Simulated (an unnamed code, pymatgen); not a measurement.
# What cell gives these lines?

Radiation: neutrons of λ = 1.225 Å. One phase. Its formula is ZnAs2Pb2.

The pattern is calculated, not measured: kinematic powder neutron diffraction, constant wavelength, bound coherent scattering lengths of natural elements, Lorentz factor 1/(sin² θ cos θ), nuclear scattering alone (pymatgen; no thermal factor). Listed are the 25 strongest lines between 10° and 60°.

```
2θ (°)      I
19.174   14.9
20.863   25.2
24.603   11.3
25.288  100.0
31.379   18.8
33.007   10.3
33.533   64.3
38.452    2.2
38.914    3.9
39.825    7.5
42.031   25.1
42.460   38.2
46.184   26.0
46.583    9.2
47.765   31.8
50.442    3.9
52.290    4.7
53.017    9.1
54.451    6.7
54.452    2.0
55.158   49.2
58.270   17.8
58.609   12.7
59.620    2.7
59.953   23.7
```

**Task.** Index the lines, give the cell and say what the absences tell of the space group.

The lines index on hexagonal axes, where 1/d² = 4(h² + hk + k²)/(3a²) + l²/c². Least squares over the listed lines gives 4/(3a²) = 0.073938 and 1/c² = 0.013444 Å⁻².

```
2θ (°)  1/d² obs  hkl  1/d² calc
19.174   0.07394  100    0.07394
20.863   0.08738  101    0.08738
24.603   0.12100  003    0.12100
25.288   0.12772  102    0.12771
31.379   0.19493  103    0.19493
33.007   0.21511  004    0.21510
33.533   0.22182  110    0.22181
38.452   0.28904  104    0.28904
38.914   0.29576  200    0.29575
39.825   0.30920  201    0.30920
42.031   0.34281  113    0.34281
42.460   0.34952  202    0.34953
46.184   0.41004  105    0.41004
46.583   0.41676  203    0.41675
47.765   0.43692  114    0.43692
50.442   0.48399  006    0.48398
52.290   0.51756  210    0.51757
53.017   0.53101  211    0.53101
54.451   0.55790  115    0.55791
54.452   0.55792  106    0.55792
55.158   0.57134  212    0.57134
58.270   0.63185  205    0.63185
58.609   0.63857  213    0.63856
59.620   0.65875  007    0.65875
59.953   0.66544  300    0.66544
```

Cell: a = 4.2465 Å, c = 8.6246 Å; volume 134.7 Å³.

In the true structure no condition holds for general hkl: the lattice is primitive. The space group sets no further condition on zones or rows. Absences alone leave P3, P-3, P312, P321, P3m1, P31m, P-31m, P-3m1, P6, P-6, P6/m, P622, P6mm, P-6m2, P-62m and P6/mmm; intensities must choose among them.

In the model, 1 formula unit of ZnAs2Pb2 fills the cell, 26.9 Å³ a site, density 7.76 g/cm³.

The pattern was computed from this structure, ZnAs2Pb2, P-6m2 (no. 187):

| site | atom | x | y | z |
| --- | --- | --- | --- | --- |
| 2g | Pb | 0 | 0 | 0.2978 |
| 1c | As | 1/3 | 2/3 | 0 |
| 1f | As | 2/3 | 1/3 | 1/2 |
| 1e | Zn | 2/3 | 1/3 | 0 |

A made-up structure: cell and coordinates come from a PBE relaxation of a made-up starting structure.

Measured cost of the runs behind these results (ZnAs2Pb2), all on 4 threads of Arm Neoverse V1, shared host:

| program | run | level | atoms | k-mesh | cutoff | wall time |
| --- | --- | --- | --- | --- | --- | --- |
| pymatgen | neutron powder pattern | – | – | – | – | 1.7 s |
| unnamed code | cell relaxation | PBE | 5 | 8×8×4 | 420 eV | 38 s |

[Logs are printed without paths, hosts, clocks, repeated set-up lines and the standing remarks that a program may print on its own settings, such as how far it seeks lower states.]

[A formula made up here can match a known compound.]
